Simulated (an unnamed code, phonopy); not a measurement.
# Mg2B (hypothetical): pressure against volume, fitted and tested on a withheld row

System: Mg2B (hypothetical), 2 Mg and 1 B in the cell, space group Fm-3m. From the study “Mg2B (hypothetical, Fm-3m): phonons against volume”.

Method: DFT PBEsol, scalar-relativistic, plane waves, PAW (unnamed code). Settings shared by all rows: cutoff 420 eV.

The table, with one value held back:

| volume (Å³/atom) | pressure (GPa) |
| --- | --- |
| 15.44 | ? |
| 15.679 | 1.064 |
| 15.918 | -0.001 |
| 16.156 | -0.990 |
| 16.395 | -1.911 |
| 16.713 | -3.039 |

Choose a law, fit it, and give the withheld pressure (volume = 15.44 Å³/atom).

**Law.** The bulk modulus is B = −dP/d ln V, and it changes with volume, so the pressure is fitted as a parabola in u = ln(V/16.156). In symbols, P = c0 + c1 u + c2 u², with pressure in GPa.

**Fit.** Least squares on 5 rows gives c0 = -0.98901, c1 = -64.7267 and c2 = 125.686.

| volume (Å³/atom) | u | computed | fit | computed − fit |
| --- | --- | --- | --- | --- |
| 15.679 | -0.029969 | 1.064 | 1.0637 | 0.0003 |
| 15.918 | -0.014841 | -0.001 | -0.0007 | -0.0003 |
| 16.156 | 0 | -0.990 | -0.9890 | -0.0010 |
| 16.395 | 0.014685 | -1.911 | -1.9124 | 0.0014 |
| 16.713 | 0.033895 | -3.039 | -3.0385 | -0.0005 |

At V = 16.156, where u = 0, the slope gives B = −dP/d ln V = 64.7 GPa. The fit crosses zero pressure at u = -0.0149, V = 15.92 Å³/atom.

**Prediction.** At volume = 15.44 Å³/atom, u = -0.04533, so the law predicts 2.2033 GPa. The computed value is 2.208 GPa, 0.0047 above the prediction (0.2 % of it). The row lies beyond the fitted rows, so this is an extrapolation. The miss is 5.7 times the rms residual of the fit, 0.0008.

Measured cost of this study's runs, whether or not they are used above (unnamed code, PBEsol, Mg2B, 3 atoms, cutoff 420 eV), all on 4 threads of Arm Neoverse V1, shared host:

| run | k-mesh | q-mesh | runs | wall time |
| --- | --- | --- | --- | --- |
| SCF | 6×6×6 | – | 1 | 0.91 s |
| cell relaxation | 12×12×12 | – | 3 | 1.9 to 4 s each |
| DFPT phonons | 12×12×12 | 4×4×4 | 6 | 4.6 to 4.8 min each |
| SCF | 12×12×12 | – | 7 | 0.79 to 0.87 s each |

[Hosts, paths, dates, database ids (printed as entryN), source tags and the programs' standing remarks are cut or masked in the printed files.]

[A step with changed settings may run another functional than the one named; its input shows which.]
